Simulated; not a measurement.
**A single-molecule junction: (CH2)2 chain with amine ends, between Au (111) faces with adatoms**

Aim: how well does this molecule conduct, and through which levels?

Main program and level: unnamed code; DFT PBE, plane waves, PAW; relaxation of a junction, electrodes held but for their tips, in the first sound run; inputs show where later runs differ.

Most raw output is cut from this account.

### 1. The starting structure

The cell holds 59 atoms: 47 Au, 2 N, 2 C and 8 H. Its edges and angles: a = 8.825 Å, b = 8.825 Å, c = 21.537 Å, α = 90.0°, β = 90.0°, γ = 60.0°. Electrodes: Au (111) 3x3 face with an adatom; the apex atoms were set 7.463 Å apart; the free molecule is NCCN. Regions: lower lead, 28 atoms (28 Au); bridge, 12 atoms (2 N, 2 C and 8 H); upper lead, 19 atoms (19 Au). The structure is stacked along c, and the current runs across the ab planes.

### 2. Relaxing the junction

The bridge and the electrodes' tips relax, while 45 atoms stay at the lead's spacing, so that the ends still repeat as a lead. A lower cutoff serves here, since only the geometry is wanted.

Contents of input.yaml:

```yaml
crystal:
  lattice:
    - [8.8246926292, 0.0, 0.0]
    - [4.4123463146, 7.6424079975, 0.0]
    - [0.0, 0.0, 21.5370303459]
  atoms:
    - { symbol: Au, position: [0.833333333, 0.833333333, 0.0] }
    - { symbol: Au, position: [0.833333333, 0.166666667, 0.0] }
    - { symbol: Au, position: [0.833333333, 0.5, 0.0] }
    - { symbol: Au, position: [0.166666667, 0.833333333, 0.0] }
    - { symbol: Au, position: [0.166666667, 0.166666667, 0.0] }
    - { symbol: Au, position: [0.166666667, 0.5, 0.0] }
    - { symbol: Au, position: [0.5, 0.833333333, 0.0] }
    - { symbol: Au, position: [0.5, 0.166666667, 0.0] }
    - { symbol: Au, position: [0.5, 0.5, 0.0] }
    - { symbol: Au, position: [0.944444444, 0.944444444, 0.111518491] }
    - { symbol: Au, position: [0.944444444, 0.277777778, 0.111518491] }
    - { symbol: Au, position: [0.944444444, 0.611111111, 0.111518491] }
    - { symbol: Au, position: [0.277777778, 0.944444444, 0.111518491] }
    - { symbol: Au, position: [0.277777778, 0.277777778, 0.111518491] }
    - { symbol: Au, position: [0.277777778, 0.611111111, 0.111518491] }
    - { symbol: Au, position: [0.611111111, 0.944444444, 0.111518491] }
    - { symbol: Au, position: [0.611111111, 0.277777778, 0.111518491] }
    - { symbol: Au, position: [0.611111111, 0.611111111, 0.111518491] }
    - { symbol: Au, position: [0.055555556, 0.055555556, 0.223036982] }
    - { symbol: Au, position: [0.055555556, 0.388888889, 0.223036982] }
    - { symbol: Au, position: [0.055555556, 0.722222222, 0.223036982] }
    - { symbol: Au, position: [0.388888889, 0.055555556, 0.223036982] }
    - { symbol: Au, position: [0.388888889, 0.388888889, 0.223036982] }
    - { symbol: Au, position: [0.388888889, 0.722222222, 0.223036982] }
    - { symbol: Au, position: [0.722222222, 0.055555556, 0.223036982] }
    - { symbol: Au, position: [0.722222222, 0.388888889, 0.223036982] }
    - { symbol: Au, position: [0.722222222, 0.722222222, 0.223036982] }
    - { symbol: Au, position: [0.5, 0.5, 0.326749178] }
    - { symbol: "N", position: [0.402852526, 0.500000207, 0.421574696] }
    - { symbol: C, position: [0.527762401, 0.500001153, 0.466113158] }
    - { symbol: C, position: [0.472236577, 0.500002531, 0.53388686] }
    - { symbol: "N", position: [0.597147593, 0.500000708, 0.578425404] }
    - { symbol: H, position: [0.38885557, 0.393540791, 0.429101598] }
    - { symbol: H, position: [0.282395824, 0.606458877, 0.429101351] }
    - { symbol: H, position: [0.656172328, 0.384645414, 0.457536538] }
    - { symbol: H, position: [0.540816323, 0.615356858, 0.457536045] }
    - { symbol: H, position: [0.459180105, 0.384648371, 0.542463831] }
    - { symbol: H, position: [0.343827808, 0.61535957, 0.542463561] }
    - { symbol: H, position: [0.717603744, 0.39354104, 0.570898562] }
    - { symbol: H, position: [0.611145925, 0.606459413, 0.570898998] }
    - { symbol: Au, position: [0.5, 0.5, 0.673250822] }
    - { symbol: Au, position: [0.277777778, 0.277777778, 0.776963018] }
    - { symbol: Au, position: [0.277777778, 0.611111111, 0.776963018] }
    - { symbol: Au, position: [0.277777778, 0.944444444, 0.776963018] }
    - { symbol: Au, position: [0.611111111, 0.277777778, 0.776963018] }
    - { symbol: Au, position: [0.611111111, 0.611111111, 0.776963018] }
    - { symbol: Au, position: [0.611111111, 0.944444444, 0.776963018] }
    - { symbol: Au, position: [0.944444444, 0.277777778, 0.776963018] }
    - { symbol: Au, position: [0.944444444, 0.611111111, 0.776963018] }
    - { symbol: Au, position: [0.944444444, 0.944444444, 0.776963018] }
    - { symbol: Au, position: [0.388888889, 0.388888889, 0.888481509] }
    - { symbol: Au, position: [0.388888889, 0.722222222, 0.888481509] }
    - { symbol: Au, position: [0.388888889, 0.055555556, 0.888481509] }
    - { symbol: Au, position: [0.722222222, 0.388888889, 0.888481509] }
    - { symbol: Au, position: [0.722222222, 0.722222222, 0.888481509] }
    - { symbol: Au, position: [0.722222222, 0.055555556, 0.888481509] }
    - { symbol: Au, position: [0.055555556, 0.388888889, 0.888481509] }
    - { symbol: Au, position: [0.055555556, 0.722222222, 0.888481509] }
    - { symbol: Au, position: [0.055555556, 0.055555556, 0.888481509] }
kpoints:
  mp_grid: { grid: [2, 2, 1] }
scf:
  occupations: { method: fermi_dirac, width: 0.1 }
hamiltonian:
  xc: pbe
relax:
  constraints:
    - { sites: [0, 1, 2, 3, 4, 5, 6, 7, 8, 9, 10, 11, 12, 13, 14, 15, 16, 17, 18, 19, 20, 21, 22, 23, 24, 25, 26, 41, 42, 43, 44, 45, 46, 47, 48, 49, 50, 51, 52, 53, 54, 55, 56, 57, 58] }
  f_tol: 0.06
  max_steps: 35
basis:
  ecutwfc: "350 eV"
```

Command:

```bash
$ dft run input.yaml --threads 16 --pin off --max-ram 32768MiB --backend cpu --events-out ev --progress --plain --runs-dir out
```

Run time: 2.9 min. Hardware: 16 threads of AMD EPYC 7R43, shared host; peak memory 9.1 GiB; 29 min of CPU time.

This run has no spin polarisation although its electron count is odd.

Step by step:

| step | energy less that of the first step (eV) | largest force component (eV/Å) |
| --- | --- | --- |
| 1 | 0.0000 | 0.9045 |
| 2 | -0.0745 | 0.8519 |
| 3 | -0.1484 | 0.1924 |
| 4 | -0.1533 | 0.0669 |
| 5 | -0.1486 | 0.4616 |
| 6 | -0.1543 | 0.0144 |

Relaxation step 5 was tried and not accepted.

The run keeps the 2 symmetry operations that it works with, so distortions that break them were not tested.

The atoms that moved most (Å):

| atom | dx | dy | dz | length |
| --- | --- | --- | --- | --- |
| H34 | 0.095 | 0.021 | -0.148 | 0.178 |
| H39 | -0.095 | -0.021 | 0.148 | 0.178 |
| H33 | 0.075 | 0.003 | -0.137 | 0.156 |
| H40 | -0.075 | -0.003 | 0.137 | 0.156 |
| Au41 | -0.058 | 0.040 | 0.097 | 0.120 |
| Au28 | 0.058 | -0.040 | -0.097 | 0.120 |
| N32 | -0.095 | -0.004 | 0.058 | 0.111 |
| N29 | 0.095 | 0.004 | -0.058 | 0.111 |

This step gave:

```yaml
energy_at_zero_smearing: -619408.4070 eV
```

The largest force component on a free atom ends at 0.014 eV/Å, under the limit of 0.06. The apex atoms end 7.66 Å apart, and their nearest bridge atoms lie at 2.24 Å (Au–N) and 2.24 Å (Au–N).

### 3. Transmission

This step: DFT PBE, plane waves, PAW; transmission of a junction between electrodes.

The cell is now read as a scatterer between two semi-infinite leads, named by two sites one period apart. The scattering states in its self-consistent potential are matched to the leads' states at each energy. A mesh across the current samples the surface zone of the faces.

input.yaml, as its differences from that of step 2:

```diff
@@ -33,16 +33,16 @@
     - { symbol: Au, position: [0.722222222, 0.722222222, 0.223036982] }
-    - { symbol: Au, position: [0.5, 0.5, 0.326749178] }
-    - { symbol: "N", position: [0.402852526, 0.500000207, 0.421574696] }
-    - { symbol: C, position: [0.527762401, 0.500001153, 0.466113158] }
-    - { symbol: C, position: [0.472236577, 0.500002531, 0.53388686] }
-    - { symbol: "N", position: [0.597147593, 0.500000708, 0.578425404] }
-    - { symbol: H, position: [0.38885557, 0.393540791, 0.429101598] }
-    - { symbol: H, position: [0.282395824, 0.606458877, 0.429101351] }
-    - { symbol: H, position: [0.656172328, 0.384645414, 0.457536538] }
-    - { symbol: H, position: [0.540816323, 0.615356858, 0.457536045] }
-    - { symbol: H, position: [0.459180105, 0.384648371, 0.542463831] }
-    - { symbol: H, position: [0.343827808, 0.61535957, 0.542463561] }
-    - { symbol: H, position: [0.717603744, 0.39354104, 0.570898562] }
-    - { symbol: H, position: [0.611145925, 0.606459413, 0.570898998] }
-    - { symbol: Au, position: [0.5, 0.5, 0.673250822] }
+    - { symbol: Au, position: [0.5092270287, 0.4947500368, 0.3222663673] }
+    - { symbol: "N", position: [0.4133611049, 0.5005858536, 0.4189043678] }
+    - { symbol: C, position: [0.5320680683, 0.499678884, 0.4671485408] }
+    - { symbol: C, position: [0.4679319317, 0.500321116, 0.5328514592] }
+    - { symbol: "N", position: [0.5866388951, 0.4994141464, 0.5810956322] }
+    - { symbol: H, position: [0.3971036861, 0.3939891299, 0.4227373293] }
+    - { symbol: H, position: [0.2917747065, 0.609265131, 0.4222104544] }
+    - { symbol: H, position: [0.6614269092, 0.3833870281, 0.4595777693] }
+    - { symbol: H, position: [0.5472072319, 0.6147210382, 0.4594987556] }
+    - { symbol: H, position: [0.4527927681, 0.3852789618, 0.5405012444] }
+    - { symbol: H, position: [0.3385730908, 0.6166129719, 0.5404222307] }
+    - { symbol: H, position: [0.7082252935, 0.390734869, 0.5777895456] }
+    - { symbol: H, position: [0.6028963139, 0.6060108701, 0.5772626707] }
+    - { symbol: Au, position: [0.4907729713, 0.5052499632, 0.6777336327] }
     - { symbol: Au, position: [0.277777778, 0.277777778, 0.776963018] }
@@ -66,3 +66,3 @@
 kpoints:
-  mp_grid: { grid: [2, 2, 1] }
+  mp_grid: { grid: [4, 4, 1] }
 scf:
@@ -71,8 +71,8 @@
   xc: pbe
-relax:
-  constraints:
-    - { sites: [0, 1, 2, 3, 4, 5, 6, 7, 8, 9, 10, 11, 12, 13, 14, 15, 16, 17, 18, 19, 20, 21, 22, 23, 24, 25, 26, 41, 42, 43, 44, 45, 46, 47, 48, 49, 50, 51, 52, 53, 54, 55, 56, 57, 58] }
-  f_tol: 0.06
-  max_steps: 35
-basis:
-  ecutwfc: "350 eV"
+output:
+  transmission: { leads: [[50, 8]], e_range: [-0.7, 0.7], de: 0.035, kmesh: [4, 4] }
+  dos: { projected: true, e_range: [-5, 4] }
+  write_potential: true
+  write_density: true
+  volumetric_format: npy
+  elf: true
```

Run time: 69 min. Hardware: 16 threads; peak memory 25 GiB; 12 h of CPU time.

Numbers from this step:

| Property | Result |
| --- | --- |
| energy at zero smearing | -619410.8500 eV |
| transmission at the energy nearest the Fermi level, one spin | 0.01068 |
| step of the lead's Hamiltonian | 41.8 meV |
| conductance of the junction | 0.01076 G₀ |
| conductance of the bulk lead, a 3×3 cell, mean over the mesh | 7.654 G₀ |
| channels of the bulk lead, one spin, mean over the mesh | 7.688 |

Table of transmission, one spin by energy, zero at the Fermi level:

energy (eV), transmission, one spin and a bar from the least value:
```
   -0.700     0.0101 #########
   -0.665     0.0100 ########
   -0.595     0.0115 ###########
   -0.560     0.0129 ##############
   -0.490     0.0167 ######################
   -0.455     0.0158 ####################
   -0.420     0.0130 ###############
   -0.350     0.0102 #########
   -0.315     0.0101 ########
   -0.280     0.0099 ########
   -0.210     0.0101 ########
   -0.175     0.0096 #######
   -0.105     0.0103 #########
   -0.070     0.0106 #########
   -0.035     0.0105 #########
    0.000     0.0107 ##########
    0.035     0.0109 ##########
    0.070     0.0112 ###########
    0.105     0.0114 ###########
    0.175     0.0130 ##############
    0.210     0.0144 #################
    0.245     0.0205 ##############################
    0.280     0.0126 ##############
    0.315     0.0075 ###
    0.350     0.0064 #
    0.420     0.0061 
    0.455     0.0060 
    0.490     0.0060 
    0.560     0.0063 
    0.595     0.0062 
    0.665     0.0064 #
    0.700     0.0066 #
```

The open channels of the lead, one spin by energy, zero at the Fermi level:

| energy (eV) | open channels of the lead, one spin |
| --- | --- |
| -0.700 | 5.69 |
| -0.665 | 5.69 |
| -0.630 | 5.81 |
| -0.595 | 5.81 |
| -0.560 | 5.81 |
| -0.525 | 5.81 |
| -0.490 | 5.81 |
| -0.420 | 5.81 |
| -0.385 | 6.56 |
| -0.350 | 6.56 |
| -0.315 | 6.44 |
| -0.280 | 6.44 |
| -0.245 | 7.69 |
| -0.210 | 7.69 |
| -0.175 | 7.44 |
| -0.140 | 7.69 |
| -0.105 | 7.69 |
| -0.070 | 7.56 |
| -0.035 | 7.69 |
| 0.000 | 7.69 |
| 0.035 | 7.69 |
| 0.070 | 7.69 |
| 0.105 | 7.56 |
| 0.140 | 7.69 |
| 0.175 | 7.69 |
| 0.210 | 7.69 |
| 0.245 | 7.69 |
| 0.280 | 7.31 |
| 0.315 | 7.31 |
| 0.350 | 7.31 |
| 0.385 | 7.31 |
| 0.420 | 7.31 |
| 0.490 | 7.31 |
| 0.525 | 7.31 |
| 0.560 | 7.31 |
| 0.595 | 7.31 |
| 0.630 | 7.31 |
| 0.665 | 7.31 |
| 0.700 | 7.31 |

Table of planar mean of the electrostatic potential energy, less the Fermi level by z:

| z (Å) | planar mean of the electrostatic potential energy, less the Fermi level (eV) |
| --- | --- |
| 0.0 | -16.2 |
| 0.5 | -10.5 |
| 1.0 | -0.0919 |
| 1.5 | -1.25 |
| 2.0 | -12.5 |
| 2.5 | -15.9 |
| 3.0 | -8.28 |
| 3.5 | 0.619 |
| 4.0 | -3.10 |
| 4.5 | -13.9 |
| 5.0 | -15.0 |
| 5.5 | -5.29 |
| 6.0 | 2.40 |
| 6.5 | 2.63 |
| 7.0 | 2.24 |
| 7.5 | 2.69 |
| 8.0 | 3.37 |
| 8.5 | 2.72 |
| 9.0 | 0.975 |
| 9.5 | 1.24 |
| 10.0 | 0.611 |
| 10.5 | 1.77 |
| 11.0 | 1.84 |
| 11.5 | 0.642 |
| 12.0 | 1.24 |
| 12.5 | 0.924 |
| 13.0 | 2.61 |
| 13.5 | 3.37 |
| 14.0 | 2.76 |
| 14.5 | 2.24 |
| 15.0 | 2.58 |
| 15.5 | 2.51 |
| 16.0 | -4.33 |
| 16.5 | -14.7 |
| 17.0 | -14.3 |
| 17.5 | -3.84 |
| 18.0 | 0.766 |
| 18.5 | -7.34 |
| 19.0 | -15.8 |
| 19.5 | -13.1 |
| 20.0 | -2.01 |
| 20.5 | 0.340 |
| 21.0 | -9.62 |

Projected DOS an atom over height of the atomic layer and energy from the Fermi level. Layers: Au9 Au9 Au9 Au N C C N Au Au9 Au9 (hydrogen named only where alone); broadened by a Gaussian of 0.15 eV, since few k-points sample the long cell.

Values in states/eV, 22 rows by 11 columns, each cell a mean:
```
0.30 0.23 0.16 0.16 0.02 0.01 0.01 0.02 0.16 0.16 0.23
0.25 0.20 0.28 0.21 0.02 0.01 0.01 0.02 0.21 0.28 0.20
0.21 0.21 0.26 0.22 0.02 0.00 0.00 0.02 0.22 0.26 0.21
0.13 0.18 0.17 0.23 0.02 0.00 0.00 0.02 0.23 0.17 0.18
0.16 0.26 0.25 0.27 0.02 0.00 0.00 0.02 0.27 0.25 0.26
0.31 0.31 0.29 0.24 0.02 0.00 0.00 0.02 0.24 0.29 0.31
0.31 0.25 0.30 0.30 0.03 0.00 0.00 0.03 0.30 0.30 0.25
0.24 0.21 0.28 0.32 0.03 0.00 0.00 0.03 0.32 0.28 0.21
0.22 0.24 0.29 0.28 0.02 0.00 0.00 0.02 0.28 0.29 0.24
0.43 0.43 0.52 0.44 0.02 0.00 0.00 0.02 0.44 0.52 0.43
1.19 1.08 1.13 1.03 0.04 0.01 0.01 0.04 1.03 1.13 1.08
2.55 2.47 2.30 1.79 0.04 0.01 0.01 0.04 1.79 2.30 2.47
2.04 2.40 2.78 2.48 0.04 0.01 0.01 0.04 2.48 2.78 2.40
1.68 2.06 2.69 3.92 0.04 0.01 0.01 0.04 3.92 2.69 2.06
1.85 1.87 2.71 5.10 0.04 0.01 0.01 0.04 5.10 2.71 1.87
2.46 1.76 2.56 4.49 0.03 0.01 0.01 0.03 4.49 2.56 1.76
1.85 1.85 2.36 3.27 0.04 0.01 0.01 0.04 3.27 2.36 1.85
1.88 1.99 2.88 2.66 0.05 0.01 0.01 0.05 2.66 2.88 1.99
2.91 2.54 2.94 1.89 0.07 0.02 0.02 0.07 1.89 2.94 2.54
2.66 2.66 2.43 1.91 0.08 0.02 0.02 0.08 1.91 2.43 2.66
2.47 2.24 2.11 1.77 0.08 0.03 0.03 0.08 1.77 2.11 2.24
2.27 1.89 1.88 1.18 0.09 0.03 0.03 0.09 1.18 1.88 1.89
```
Columns: height of the atomic layer (Å) from 0 to 19.1 (not evenly spaced); rows upwards: energy from the Fermi level (eV) from -4.97 to 1.47.

ELF in the ca plane at fractional y = 0.495, with atoms of Au and N and C within 0.2 Å of it. It is the smooth field of the valence electrons, not physical close to the nuclei.

Ten even steps from '0' (0.00) to '9' (0.91), each cell a mean:
```
34332234443211000000000000000000000012233332
22221123332210000000000000000000000011223221
22211112222110000000000000000000000001222211
22111111222100000000000000000000000001122211
22211112222110000000000000000000000001122211
22221122322210000000000000011100000001222221
33322223433211111000011100124321000111233322
34432234443222222100134200156653112211234432
34332234432223333200366520267566223322233332
22221123322335553200366542375178234542222221
22211112222346664212442377688597246653222211
22111111222357764256762598468784257764222111
22211111222356663398897796135432356763222211
22221122222235542594376355464101345543222221
33322223432223432584574114774101334432223332
34432234443222221357763002453000223222234432
34332234443211110124542001221000111112234332
22221123332210000001221000000000000011223321
22211112222110000000000000000000000001222211
22111111222110000000000000000000000001122211
22211112222110000000000000000000000001122211
22221122222210000000000000000000000011222221
33322223433211000000000000000000000012233322
34432234443221000000000000000000000012234432
```
Columns run along c (16.0 Å, from fractional 0.09 to 0.83 of the cell), rows up along a (8.8 Å). Atoms in or near the plane, at fractional coordinates: Au at (0.32, 0.51), N at (0.42, 0.41), C at (0.47, 0.53), C at (0.53, 0.47), N at (0.58, 0.59), Au at (0.68, 0.49).

Electrostatic potential energy in the ca plane at fractional y = 0.495, with atoms of Au and N and C within 0.2 Å of it. With pseudopotentials it is smooth inside the atoms' cores, unlike the true potential.

Ten even steps from '0' (-40 eV) to '9' (15 eV), each cell a mean:
```
88999766899865689999999999999999999999999999
35899888899987899999999999999999999999999999
01589999999999999999999999999999999999999999
00389999999999999999999999999999999999999999
00489999999999999999999999999999999999999999
13799988999988899999999999999999999999999999
78999877899865689999999999999999999999999999
99998755789753579999999999999999987789999999
88999766899865689988899999888899841279998999
35899888899987888632479998733688710058854589
01589999999999998300048998400376630168510148
00389999999999997200028887400441145787200027
00489999999999998300048732444630048998300037
13799988999988898632478500278851168998621258
78999877899865689987899500389987789999876789
99998755789753579999999865799999999999999999
88999766899865689999999988999999999999999999
35899888899987899999999999999999999999999999
01589999999999999999999999999999999999999999
00389999999999999999999999999999999999999999
00489999999999999999999999999999999999999999
13799988999988899999999999999999999999999999
78999877899865689999999999999999999999999999
99998755789853579999999999999999999999999999
```
Columns run along c (16.0 Å, from fractional 0.00 to 0.74 of the cell; values clipped at the 3rd and 97th percentile), rows up along a (8.8 Å). Atoms in or near the plane, at fractional coordinates: Au at (0.00, 0.83), Au at (0.00, 0.17), Au at (0.00, 0.50), Au at (0.32, 0.51), N at (0.42, 0.41), C at (0.47, 0.53), C at (0.53, 0.47), N at (0.58, 0.59), Au at (0.68, 0.49).

Valence density in the ca plane at fractional y = 0.495, with atoms of Au and N and C within 0.2 Å of it. It is the smooth field of the valence electrons, not physical close to the nuclei.

Ten steps, logarithmic in the rise over the least value, from '0' (0 e/Å³) to '9' (13 e/Å³), each cell a mean:
```
31000000000000000000000000001344322245532123
21000000000000000000000000001233221233322246
11000000000000000000000000001122111122222368
10000000000000000000000000000111111111112479
11000000000000000000000000001112111112212479
21000000000000000000000000001222211223322257
31100000000000000012100000011344322245432223
32111100000111000234321001112345422346532112
32233321001233211356542122222344322245532123
22467642112354322467753355432233221233322246
23689863112455544566643588752222111122222368
23799963334555555555434799863211111111112479
23689863466554455543223799863222111112212479
22467643577643345542112578642222211223322257
32233322466531123421001244322344322245432223
32111111345420012210000112112345422346532112
32100000122210000000000000012344322245532123
21000000000000000000000000001233221233322246
11000000000000000000000000001122111122222368
10000000000000000000000000000111111111112479
11000000000000000000000000001112111112212479
21000000000000000000000000001222211223322257
31000000000000000000000000001244322245432223
32000000000000000000000000002345422346532112
```
Columns run along c (16.0 Å, from fractional 0.26 to 1.00 of the cell), rows up along a (8.8 Å). Atoms in or near the plane, at fractional coordinates: Au at (0.32, 0.51), N at (0.42, 0.41), C at (0.47, 0.53), C at (0.53, 0.47), N at (0.58, 0.59), Au at (0.68, 0.49).

By hand: the program gives 1.2358 × 10^12 S/m² over the cell's cross-section of 67.44 Å² = 6.744 × 10^-19 m², so one cell conducts 8.334 × 10^-7 S. Divided by G0 = 2e²/h = 7.748 × 10^-5 S this is 0.0108 G0, a resistance of 1200 kΩ.

The conductance is 0.0108 G₀. The value hangs on where a semilocal functional puts the molecule's levels, which is known only roughly. The lead's Hamiltonian steps by 41.8 meV, which the program calls too much for a lead. The largest term of the program's error estimate is 52 %, from the k-mesh.

(Continued in part 2 of 2.)

[Logs are printed without paths, hosts, clocks, repeated set-up lines and the standing remarks that a program may print on its own settings, such as how far it seeks lower states.]

[Hosts, paths, dates, database ids (printed as entryN), source tags and the programs' standing remarks are cut or masked in the printed files.]
